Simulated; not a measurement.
Records of electronic-structure calculations.

### Ni in Ir(111), 2x2: scattering by a point defect

The cell holds 44 atoms: 43 Ir and 1 Ni. Cell: a = 5.430 Å, b = 5.430 Å, c = 24.434 Å, α = 86.8°, β = 93.2°, γ = 120.0°. It derives from Ir. Regions: lead, 24 atoms (24 Ir); scattering region, 20 atoms (19 Ir and 1 Ni). The structure is stacked along c, and the current runs across the ab planes.

| Property | Result |
| --- | --- |
| method | plane-wave DFT, PBE, PAW files, collinear spin; relaxation with the lead's layers held; PAW set soft_1 (and 2 further levels or steps) |
| program | unnamed code |
| settings of one run | cutoff 420 eV, 5×5×1 k-mesh, Fermi-Dirac occupations, smearing width 0.1 eV, face Ir(111), defect Ni, site substitutional, lateral cell 2x2, PAW set soft 1, starting moments on Ni, summing to 1 μB |
| cost | 3 runs, 75 min in all on 4 threads of Arm Neoverse V1, shared host (the runs of this entry) |
| notes | The program’s warnings: seeded moment not kept. Spin-orbit coupling is left out, which matters for Ir. One magnetic start was tried, and the two spins conduct in parallel without mixing. |
| share of channels that pass, rigid | 0.736 |
| area resistance, rigid | 0.181 fΩ m² |
| resistivity per at.% from the area resistance, times 3/4, rigid | 2.45 µΩ cm |
| share of channels that pass, relaxed | 0.757 |
| area resistance, relaxed | 0.175 fΩ m² |
| resistivity per at.% from the area resistance, times 3/4, relaxed | 2.37 µΩ cm |

The plane of defects adds 0.18 fΩ m². Scaled to one atomic per cent that is 3.2 µΩ cm as it stands and 2.4 with the factor 3/4 for isotropic scattering on a spherical Fermi surface; with the reflection in place of the resistance taken as linear in the density it would be 1.8. These are rough estimates of the dilute value, not bounds. One Ni in each 2x2 cell reflects 24 % of the lead's channels.

[Hosts, paths, dates, database ids (printed as entryN), source tags and the programs' standing remarks are cut or masked in the printed files.]
